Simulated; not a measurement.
## Se on V(100): change of the work function

Aim: the work function of V(100) at several coverages of Se (bridge site), and the dipole that each adsorbate carries.

Calculated with an electronic-structure code; plane-wave DFT, PBE, built-in PAW, in the first sound run; inputs show where later runs differ.

### 1. The starting structure

The cell holds 5 atoms: 5 V. Cell: a = 3.020 Å, b = 3.020 Å, c = 24.040 Å, α = 90.0°, β = 90.0°, γ = 90.0°. Vacuum lies along c.

### 2. The clean slab

The bare slab comes first, as the zero from which every change is counted. The two lowest layers are held at bulk places and the upper ones relax. The dipole correction removes the false field that a one-sided slab makes across the periodic vacuum, so each face gets a flat vacuum level of its own.

input.yaml

```yaml
crystal:
  lattice:
    - [3.02, 0.0, 0.0]
    - [0.0, 3.02, 0.0]
    - [0.0, 0.0, 24.04]
  atoms:
    - { symbol: V, position: [0.0, 0.0, 0.3743760399] }
    - { symbol: V, position: [0.5, 0.5, 0.43718802] }
    - { symbol: V, position: [0.0, 0.0, 0.5] }
    - { symbol: V, position: [0.5, 0.5, 0.56281198] }
    - { symbol: V, position: [0.0, 0.0, 0.6256239601] }
kpoints:
  mp_grid: { grid: [10, 10, 1] }
hamiltonian:
  xc: pbe
scf:
  occupations: { method: fermi_dirac, width: 0.1 }
  convergence: { dr2_threshold: 1.0e-08 }
efield:
  axis: 3
  dipole_correction: true
  ramp_position: 0.97
  ramp_width: 0.06
relax:
  f_tol: 0.02
  max_steps: 60
  constraints: [{ sites: [0, 1] }]
output:
  write_potential: true
  write_density: true
  volumetric_format: npy
```

The run is started by

```sh
$ dft run input.yaml --threads 8 --pin off --max-ram 12288MiB --backend cpu --events-out ev --progress --plain --runs-dir out
```

Numbers of over 12 decimals in the logs are rounded to 6 here.

The log of the run:

```text
Engine: dft, aarch64-unknown-linux-gnu
Pseudopotentials: kind: paw
Pseudopotential: V, paw, valence charge 13, recommended cutoff 420 eV (normal), V.paw
Functional definition: PBE
  parameter kappa = 0.804
  parameter beta = 0.066725
  exchange = pbe_x(kappa = kappa, mu = beta*pi^2/3)
  correlation = pbe_c(beta = beta)
Crystal: 5 atoms, lattice volume = 219.254 Å³
Basis set: ecut = 420 eV, 4241 PW (Γ), exchange–correlation on 48×48×324 points (8 copies of the dense FFT grid, shifted against one another)
Bands: 39, of which v1, the nominal top of the filled ones, is band 33 counted from 1 (32 counted from 0)
Symmetry: 8 space group operations
k-points: 21 of 100
Non-local potential: V, projectors of the file, l = 0: 3, l = 1: 2, l = 2: 3, l = 3: 1
PAW form: soft (Blöchl's): semilocal exchange-correlation on the pseudo side does not see the compensation charge
PAW one-centre angular grid: V, 590 points (default); XC on 64 Gauss nodes
Initial density: superposition of atomic densities (neutral atoms: chi_scale 0, normalization atom), corrected by the library's trained network
Initial wavefunctions: pseudopotential atomic-orbital guess
Functional: x = pbe(κ = 0.804, μ = 0.219515), c = pbe(β = 0.066725)
SCF iter   1: F=—  HF=-14559.130737 eV  |F-HF|=—  |Δ(HF+E_count)|=         —  Δρ=6.90e-3  dr2=9.49e-2  ethr=1.77e-3  p=0.000 e·Å  D=2.72e-13 V/Å  ΔV_dip=-0.00 eV  dr2_dipole=1.01e-6  V_vac-E_F(+/−)=3.85/3.85 eV  ⟨swp⟩=7.8  Hψ=3439  notcnv=0
efield: sawtooth ramp at fractional position 0.9700 (set: `efield.ramp_position`, or a place that a band, a saddle search or an elastic batch's reference lends), width 0.0600; the density the first Hamiltonian is built on has a dipole p = 0.000 e·Å; the dipole correction subtracts the counter field D = 2.72e-13 V/Å, which shifts the + side's vacuum level by -0.00 eV against the − side's; the planar-averaged density in the ramp window peaks in size at 2.6e-5 e/Å³
preconditioner: auto → LDOS  [metal: Δε(μ)=0.024 eV  Ē_g=2.393 eV  σ=0.100 eV  W_gap=0.06  n_scr=44 (ndim 8)  ℏωp=12.5 eV  f_vac=0.599  D(μ)=7.81/eV (n_scr^D=62)  β→1.0]
SCF iter   2: F=—  HF=-14559.130799 eV  |F-HF|=—  |Δ(HF+E_count)|=   6.15e-5  Δρ=4.89e-3  dr2=4.38e-2  ethr=1.46e-4  p=-0.000 e·Å  D=-2.65e-5 V/Å  ΔV_dip=0.00 eV  dr2_dipole=1.05e-6  V_vac-E_F(+/−)=3.78/3.78 eV  ⟨swp⟩=3.0  Hψ=1998  notcnv=0
SCF iter   3: F=—  HF=-14559.124888 eV  |F-HF|=—  |Δ(HF+E_count)|=   5.91e-3  Δρ=1.30e-3  dr2=6.98e-3  ethr=6.74e-5  p=-0.000 e·Å  D=-1.39e-5 V/Å  ΔV_dip=0.00 eV  dr2_dipole=1.50e-7  V_vac-E_F(+/−)=3.79/3.79 eV  ⟨swp⟩=2.0  Hψ=1175  notcnv=0
SCF iter   4: F=—  HF=-14559.124917 eV  |F-HF|=—  |Δ(HF+E_count)|=   2.90e-5  Δρ=3.34e-4  dr2=2.82e-4  ethr=1.07e-5  p=-0.000 e·Å  D=-3.70e-6 V/Å  ΔV_dip=0.00 eV  dr2_dipole=4.92e-10  V_vac-E_F(+/−)=3.81/3.81 eV  ⟨swp⟩=1.8  Hψ=903  notcnv=0
SCF iter   5: F=—  HF=-14559.124932 eV  |F-HF|=—  |Δ(HF+E_count)|=   1.43e-5  Δρ=9.96e-5  dr2=7.09e-5  ethr=4.35e-7  p=-0.000 e·Å  D=-3.13e-6 V/Å  ΔV_dip=0.00 eV  dr2_dipole=7.24e-12  V_vac-E_F(+/−)=3.82/3.82 eV  ⟨swp⟩=2.6  Hψ=1424  notcnv=0
SCF iter   6: F=—  HF=-14559.124977 eV  |F-HF|=—  |Δ(HF+E_count)|=   4.55e-5  Δρ=6.07e-5  dr2=1.89e-5  ethr=1.09e-7  p=-0.000 e·Å  D=-1.05e-6 V/Å  ΔV_dip=0.00 eV  dr2_dipole=5.68e-12  V_vac-E_F(+/−)=3.83/3.83 eV  ⟨swp⟩=2.1  Hψ=1072  notcnv=0
SCF iter   7: F=—  HF=-14559.124984 eV  |F-HF|=—  |Δ(HF+E_count)|=   6.60e-6  Δρ=1.52e-5  dr2=1.58e-6  ethr=2.91e-8  p=-0.000 e·Å  D=-4.24e-7 V/Å  ΔV_dip=0.00 eV  dr2_dipole=6.55e-11  V_vac-E_F(+/−)=3.84/3.84 eV  ⟨swp⟩=2.1  Hψ=1087  notcnv=0
SCF iter   8: F=—  HF=-14559.125131 eV  |F-HF|=—  |Δ(HF+E_count)|=   1.48e-4  Δρ=1.20e-5  dr2=3.19e-7  ethr=2.43e-9  p=0.000 e·Å  D=2.16e-9 V/Å  ΔV_dip=-0.00 eV  dr2_dipole=1.33e-11  V_vac-E_F(+/−)=3.84/3.84 eV  ⟨swp⟩=2.5  Hψ=1301  notcnv=0
SCF iter   9: F=—  HF=-14559.125131 eV  |F-HF|=—  |Δ(HF+E_count)|=   1.10e-8  Δρ=2.93e-6  dr2=2.81e-8  ethr=4.91e-10  p=0.000 e·Å  D=1.48e-8 V/Å  ΔV_dip=-0.00 eV  dr2_dipole=3.17e-13  V_vac-E_F(+/−)=3.84/3.84 eV  ⟨swp⟩=2.8  Hψ=1580  notcnv=0
SCF iter  10: F=-14559.125131 eV  HF=-14559.125131 eV  |F-HF|=2.74e-9  |Δ(HF+E_count)|=   3.77e-8  Δρ=1.17e-6  dr2=4.42e-9  ethr=1.54e-11  p=-0.000 e·Å  D=-8.71e-9 V/Å  ΔV_dip=0.00 eV  dr2_dipole=8.83e-13  V_vac-E_F(+/−)=3.84/3.84 eV  ⟨swp⟩=10.0  Hψ=5430  notcnv=0
SCF 1 converged in 10 iterations: F = -14559.125131 eV  dr2 = 4.42e-9
  greatest PAW one-centre occupation: 1.000 electrons in one spin orbital (limit 2), on the V atom at site 3 (counted from 0), in its partial waves of l = 0
relax step   1: F+E_penalty+E_count = -14559.12513144 eV  Δ(F+E_penalty+E_count) = +0.000e0 eV  max|allowed force component| = 1.202e0 eV/Å  Δτ_max = 0.0000 Å  (10 SCF iters, accepted)
Initial density: handed on by an earlier stage of this run
Initial wavefunctions: those handed on with the density
SCF iter   1: F=—  HF=-14559.441164 eV  |F-HF|=—  |Δ(HF+E_count)|=         —  Δρ=2.35e-2  dr2=3.48e0  ethr=3.10e-3  p=-0.000 e·Å  D=-2.18e-7 V/Å  ΔV_dip=0.00 eV  dr2_dipole=1.40e-3  V_vac-E_F(+/−)=3.91/3.91 eV  ⟨swp⟩=4.0  Hψ=2039  notcnv=0
efield: sawtooth ramp at fractional position 0.9700 (set: `efield.ramp_position`, or a place that a band, a saddle search or an elastic batch's reference lends), width 0.0600; the density the first Hamiltonian is built on has a dipole p = -0.000 e·Å; the dipole correction subtracts the counter field D = -2.18e-7 V/Å, which shifts the + side's vacuum level by +0.00 eV against the − side's; the planar-averaged density in the ramp window peaks in size at 4.3e-6 e/Å³
preconditioner: auto → LDOS  [metal: Δε(μ)=0.058 eV  Ē_g=2.550 eV  σ=0.100 eV  W_gap=0.14  n_scr=44 (ndim 8)  ℏωp=12.5 eV  f_vac=0.606  D(μ)=6.22/eV (n_scr^D=44)  β→1.0]
SCF iter   2: F=—  HF=-14559.425735 eV  |F-HF|=—  |Δ(HF+E_count)|=   1.54e-2  Δρ=2.54e-2  dr2=4.36e0  ethr=3.10e-3  p=0.031 e·Å  D=2.54e-2 V/Å  ΔV_dip=-0.61 eV  dr2_dipole=6.38e-1  V_vac-E_F(+/−)=3.26/3.87 eV  ⟨swp⟩=2.7  Hψ=1367  notcnv=0
SCF iter   3: F=—  HF=-14559.274090 eV  |F-HF|=—  |Δ(HF+E_count)|=   1.52e-1  Δρ=2.16e-3  dr2=3.70e-2  ethr=3.10e-3  p=0.011 e·Å  D=9.08e-3 V/Å  ΔV_dip=-0.22 eV  dr2_dipole=1.36e-2  V_vac-E_F(+/−)=3.64/3.86 eV  ⟨swp⟩=2.1  Hψ=1156  notcnv=0
SCF iter   4: F=—  HF=-14559.273746 eV  |F-HF|=—  |Δ(HF+E_count)|=   3.43e-4  Δρ=1.82e-3  dr2=1.94e-2  ethr=5.69e-5  p=0.008 e·Å  D=6.58e-3 V/Å  ΔV_dip=-0.16 eV  dr2_dipole=5.61e-3  V_vac-E_F(+/−)=3.69/3.85 eV  ⟨swp⟩=3.0  Hψ=1589  notcnv=0
[...]
SCF iter   6: F=—  HF=-14559.285849 eV  |F-HF|=—  |Δ(HF+E_count)|=   6.35e-6  Δρ=1.10e-4  dr2=4.22e-5  ethr=3.16e-7  p=0.007 e·Å  D=5.42e-3 V/Å  ΔV_dip=-0.13 eV  dr2_dipole=2.68e-6  V_vac-E_F(+/−)=3.70/3.83 eV  ⟨swp⟩=2.0  Hψ=1079  notcnv=0
SCF iter   7: F=—  HF=-14559.285847 eV  |F-HF|=—  |Δ(HF+E_count)|=   2.06e-6  Δρ=2.27e-5  dr2=2.46e-6  ethr=6.49e-8  p=0.006 e·Å  D=5.27e-3 V/Å  ΔV_dip=-0.13 eV  dr2_dipole=1.09e-7  V_vac-E_F(+/−)=3.71/3.83 eV  ⟨swp⟩=2.0  Hψ=1051  notcnv=0
SCF iter   8: F=—  HF=-14559.285997 eV  |F-HF|=—  |Δ(HF+E_count)|=   1.50e-4  Δρ=1.14e-5  dr2=5.31e-7  ethr=3.79e-9  p=0.006 e·Å  D=5.13e-3 V/Å  ΔV_dip=-0.12 eV  dr2_dipole=3.31e-9  V_vac-E_F(+/−)=3.71/3.83 eV  ⟨swp⟩=2.2  Hψ=1172  notcnv=0
SCF iter   9: F=—  HF=-14559.285997 eV  |F-HF|=—  |Δ(HF+E_count)|=   5.58e-8  Δρ=4.82e-6  dr2=7.87e-8  ethr=8.17e-10  p=0.006 e·Å  D=5.08e-3 V/Å  ΔV_dip=-0.12 eV  dr2_dipole=2.78e-9  V_vac-E_F(+/−)=3.71/3.83 eV  ⟨swp⟩=2.2  Hψ=1150  notcnv=0
SCF iter  10: F=—  HF=-14559.285997 eV  |F-HF|=—  |Δ(HF+E_count)|=   7.19e-9  Δρ=2.22e-6  dr2=2.03e-8  ethr=1.21e-10  p=0.006 e·Å  D=5.06e-3 V/Å  ΔV_dip=-0.12 eV  dr2_dipole=2.28e-10  V_vac-E_F(+/−)=3.71/3.83 eV  ⟨swp⟩=2.3  Hψ=1190  notcnv=0
SCF iter  11: F=-14559.285997 eV  HF=-14559.285997 eV  |F-HF|=2.80e-10  |Δ(HF+E_count)|=   2.50e-9  Δρ=4.01e-7  dr2=7.23e-10  ethr=1.54e-11  p=0.006 e·Å  D=5.06e-3 V/Å  ΔV_dip=-0.12 eV  dr2_dipole=2.43e-10  V_vac-E_F(+/−)=3.71/3.83 eV  ⟨swp⟩=9.5  Hψ=5239  notcnv=0
SCF 3 converged in 11 iterations: F = -14559.285997 eV  dr2 = 7.23e-10
relax step   3: F+E_penalty+E_count = -14559.28599706 eV  Δ(F+E_penalty+E_count) = -1.296e-2 eV  max|allowed force component| = 3.842e-2 eV/Å  Δτ_max = 0.0751 Å  (11 SCF iters, accepted)
SCF iter   1: F=—  HF=-14559.286339 eV  |F-HF|=—  |Δ(HF+E_count)|=         —  Δρ=1.15e-3  dr2=1.20e-2  ethr=7.85e-5  p=0.006 e·Å  D=5.06e-3 V/Å  ΔV_dip=-0.12 eV  dr2_dipole=6.20e-4  V_vac-E_F(+/−)=3.71/3.83 eV  ⟨swp⟩=2.0  Hψ=1375  notcnv=0
efield: sawtooth ramp at fractional position 0.9700 (set: `efield.ramp_position`, or a place that a band, a saddle search or an elastic batch's reference lends), width 0.0600; the density the first Hamiltonian is built on has a dipole p = 0.006 e·Å; the dipole correction subtracts the counter field D = 5.06e-3 V/Å, which shifts the + side's vacuum level by -0.12 eV against the − side's; the planar-averaged density in the ramp window peaks in size at 4.9e-6 e/Å³
preconditioner: auto → LDOS  [metal: Δε(μ)=0.023 eV  Ē_g=2.496 eV  σ=0.100 eV  W_gap=0.06  n_scr=44 (ndim 8)  ℏωp=12.5 eV  f_vac=0.609  D(μ)=6.61/eV (n_scr^D=52)  β→1.0]
SCF iter   2: F=—  HF=-14559.286188 eV  |F-HF|=—  |Δ(HF+E_count)|=   1.50e-4  Δρ=1.03e-3  dr2=8.02e-3  ethr=1.85e-5  p=0.005 e·Å  D=4.44e-3 V/Å  ΔV_dip=-0.11 eV  dr2_dipole=4.34e-4  V_vac-E_F(+/−)=3.73/3.83 eV  ⟨swp⟩=1.2  Hψ=993  notcnv=0
SCF iter   3: F=—  HF=-14559.285990 eV  |F-HF|=—  |Δ(HF+E_count)|=   1.98e-4  Δρ=9.61e-5  dr2=3.07e-5  ethr=1.23e-5  p=0.006 e·Å  D=4.83e-3 V/Å  ΔV_dip=-0.12 eV  dr2_dipole=1.43e-6  V_vac-E_F(+/−)=3.72/3.83 eV  ⟨swp⟩=2.0  Hψ=887  notcnv=0
SCF iter   4: F=—  HF=-14559.285984 eV  |F-HF|=—  |Δ(HF+E_count)|=   5.72e-6  Δρ=4.43e-5  dr2=9.08e-6  ethr=4.73e-8  p=0.006 e·Å  D=4.91e-3 V/Å  ΔV_dip=-0.12 eV  dr2_dipole=2.32e-6  V_vac-E_F(+/−)=3.71/3.83 eV  ⟨swp⟩=3.0  Hψ=1491  notcnv=0
SCF iter   5: F=—  HF=-14559.286112 eV  |F-HF|=—  |Δ(HF+E_count)|=   1.27e-4  Δρ=1.58e-5  dr2=1.27e-6  ethr=1.40e-8  p=0.006 e·Å  D=4.95e-3 V/Å  ΔV_dip=-0.12 eV  dr2_dipole=2.45e-7  V_vac-E_F(+/−)=3.71/3.83 eV  ⟨swp⟩=1.8  Hψ=896  notcnv=0
SCF iter   6: F=—  HF=-14559.286112 eV  |F-HF|=—  |Δ(HF+E_count)|=   2.03e-7  Δρ=2.31e-6  dr2=3.74e-8  ethr=1.96e-9  p=0.006 e·Å  D=4.99e-3 V/Å  ΔV_dip=-0.12 eV  dr2_dipole=1.00e-8  V_vac-E_F(+/−)=3.71/3.83 eV  ⟨swp⟩=2.0  Hψ=1045  notcnv=0
SCF iter   7: F=-14559.286112 eV  HF=-14559.286112 eV  |F-HF|=2.23e-9  |Δ(HF+E_count)|=   1.88e-8  Δρ=1.68e-6  dr2=8.01e-9  ethr=1.54e-11  p=0.006 e·Å  D=5.00e-3 V/Å  ΔV_dip=-0.12 eV  dr2_dipole=1.82e-10  V_vac-E_F(+/−)=3.71/3.83 eV  ⟨swp⟩=10.5  Hψ=5825  notcnv=0
SCF 4 converged in 7 iterations: F = -14559.286112 eV  dr2 = 8.01e-9
relax step   4: F+E_penalty+E_count = -14559.28611194 eV  Δ(F+E_penalty+E_count) = -1.149e-4 eV  max|allowed force component| = 5.399e-3 eV/Å  Δτ_max = 0.0083 Å  (7 SCF iters, accepted)
NSCF: frozen V_eff on 21 k-points
the band table was solved once a step of the walk had ended and its energy, with any forces and stress, was formed, with the checks that follow a solve (3658 applications of the Hamiltonian). They found nothing against the state; the energy, forces and stress were not computed again (output.eigenvalues in the input reference)
WARN: The output density's exchange-correlation potential varies sharply where the density is thin. Do not read a vacuum level from v_tot or v_xc, or from such a field of the output density. On a cell that repeats whose density bears no net charge and no dipole along the vacuum's axis use v_es (v_loc + v_h of the components); under efield.dipole_correction with no amplitude use v_es + v_field, which holds any externa [...]
SCF converged after 7 iterations
Free energy (F): -14559.286112 eV
Harris-Foulkes:  -14559.286112 eV  (|F-HF|=2.23e-9)
Internal energy: -14559.060993 eV  (E = F + TS)
E sigma→0 (E₀):  -14559.173552 eV
Entropy (-TS):   -0.225119 eV (-45.024 meV/atom)
Fermi energy:    2.667795 eV
Dipole field:    D = 0.005022 V/Å  (p = 0.006085 e·Å, saw-weighted, corrected)
Work function:   Φ+ = 3.7120 eV   Φ− = 3.8327 eV
Levels:          The Fermi level and band energies are counted from a zero that moves with the ramp; work functions are not
--- Per-component energies (eV) ---
  E_band       = -1636.382240
  E_kinetic    = 1673.473782
  E_local      = -86789.082512  (includes V_loc(G=0)·N_el)
  E_nonlocal   = -223.906239
  E_hartree    = 42756.852280
  E_xc         = -647.392401
  E_vxc        = -820.252230  (∫ρ·V_xc dr)
  E_paw        = -5564.663103  (= ΣΔE_a)
  E_vpaw       = -990.332068  (= ΣTr[D̂ρ^β])
  E_aug_tail   = 0.001344  (compensation charges beyond the density's cutoff)
  E_efield     = 0.000015  (sawtooth field / dipole correction)
  E_vefield    = 0.022073  (∫n·V_field dr)
  E_ewald      = 34235.655841
  E_smearing   = -0.225119  (= −TS)
  E_closure    = 0.000000  (closes the sum)
  Σ components = -14559.286112   (vs F -14559.286112, Δ=0.00e0)
--- Forces (eV/Å), atoms counted from 1 ---
  atom   1  V      0.00000000    -0.00000000     1.20157797
  atom   2  V     -0.00000000    -0.00000000    -1.19869893
  atom   3  V      0.00000000    -0.00000000     0.00337279
  atom   4  V     -0.00000000    -0.00000000    -0.00539931
  atom   5  V     -0.00000000    -0.00000000    -0.00085155
  max |Σ_I F_I| component: 9.77e-7 eV/Å
--- Band table (eV; the first three rows and the last of 21) ---
  k-point 0: bands = [... 29 lower, 2.7642, 2.8428, 2.9122, 2.9122, 3.0681, 3.0681, 3.2996, 3.2996, ... 2 higher]
  k-point 1: bands = [... 29 lower, 2.5646, 2.6944, 2.7328, 2.9308, 3.0028, 3.1290, 3.1398, 3.3825, ... 2 higher]
  k-point 2: bands = [... 29 lower, 2.2792, 2.3324, 2.5723, 2.7740, 2.9732, 2.9891, 3.4621, 3.7544, ... 2 higher]
  k-point 20: bands = [... 29 lower, 1.7035, 1.7035, 2.4436, 2.4436, 4.1965, 4.2300, 4.3782, 4.3782, ... 2 higher]
--- Relaxed structure (4 steps of the walk, 4 accepted, 0 SCFs on fresh bases) ---
  F+E_penalty+E_count = -14559.28611194 eV   max|allowed force component| = 5.399e-3 eV/Å
  atoms:
    - { symbol: V, position: [0.0, 0.0, 0.3743760399] }
    - { symbol: V, position: [0.500000, 0.500000, 0.437188] }
    - { symbol: V, position: [-2.862255959639178e-18, 0, 0.498149] }
    - { symbol: V, position: [0.500000, 0.500000, 0.561616] }
    - { symbol: V, position: [-1.7008494383561102e-17, 0.0, 0.614627] }
```

It took 8.6 s on 8 threads of Arm Neoverse V2, shared host; peak memory 0.71 GiB; 64 s of CPU time.

This run has no spin polarisation, although V can carry a moment.

The steps of the relaxation:

```
step  energy less that of the first step (eV)  largest force component (eV/Å)
   1                                   0.0000                          1.2016
   2                                  -0.1479                          0.3530
   3                                  -0.1609                          0.0384
   4                                  -0.1610                          0.0054
```

The run keeps the 8 symmetry operations that it works with, so distortions that break them were not tested.

The atoms that moved most (Å):

```
atom     dx     dy      dz  length
  V5  0.000  0.000  -0.264   0.264
  V3  0.000  0.000  -0.044   0.044
  V4  0.000  0.000  -0.029   0.029
```

The relaxed structure:

```xyz
5
Lattice="3.0200 0.0000 0.0000 0.0000 3.0200 0.0000 0.0000 0.0000 24.0400" Properties=species:S:1:pos:R:3
V     0.0000    0.0000    9.0000
V     1.5100    1.5100   10.5100
V     0.0000    0.0000   11.9755
V     1.5100    1.5100   13.5013
V     0.0000    0.0000   14.7756
```

Numbers from this step:

| Property | Result |
| --- | --- |
| energy at zero smearing | -14559.1736 eV |
| work function, upper face | 3.712 eV |
| work function, lower face | 3.833 eV |
| dipole along the normal | 0.006085 e·Å |
| step between the vacuum levels | -0.1207 eV |

Running mean over 1.51 Å of the planar mean; the ramp of the sawtooth is left out. Table of electron's electrostatic potential energy less the Fermi level by z:

```
z (Å)  electron's electrostatic potential energy less the Fermi level (eV)
  3.0                                                                 3.83
  3.5                                                                 3.83
  4.0                                                                 3.83
  4.5                                                                 3.83
  5.0                                                                 3.82
  5.5                                                                 3.80
  6.0                                                                 3.75
  6.5                                                                 3.59
  7.0                                                                 3.14
  7.5                                                                 1.85
  8.0                                                                -1.26
  8.5                                                                -4.91
  9.0                                                                -7.39
  9.5                                                                -7.87
 10.0                                                                -7.82
 10.5                                                                -7.90
 11.0                                                                -8.10
 11.5                                                                -8.13
 12.0                                                                -7.94
 12.5                                                                -7.74
 13.0                                                                -7.82
 13.5                                                                -8.68
 14.0                                                                -9.45
 14.5                                                                -9.22
 15.0                                                                -6.97
 15.5                                                                -3.27
 16.0                                                                0.380
 16.5                                                                 2.59
 17.0                                                                 3.32
 17.5                                                                 3.58
 18.0                                                                 3.67
 18.5                                                                 3.70
 19.0                                                                 3.71
 19.5                                                                 3.71
 20.0                                                                 3.71
 20.5                                                                 3.71
 21.0                                                                 3.71
```

The relaxation took 4 steps and lowered the energy by 0.16 eV; the largest force on the free atoms ends at 0.0054 eV/Å.

The work function of the upper face is 3.71 eV.

(Continued in part 2 of 6.)

[Logs are printed without paths, hosts, clocks, repeated set-up lines and the standing remarks that a program may print on its own settings, such as how far it seeks lower states.]

[Hosts, paths, dates, database ids (printed as entryN), source tags and the programs' standing remarks are cut or masked in the printed files.]

[Maps of the electrostatic potential energy from the program leave out the sawtooth potential of an applied field or a dipole correction, so their vacuum need not be flat; planar profiles and work functions include it.]
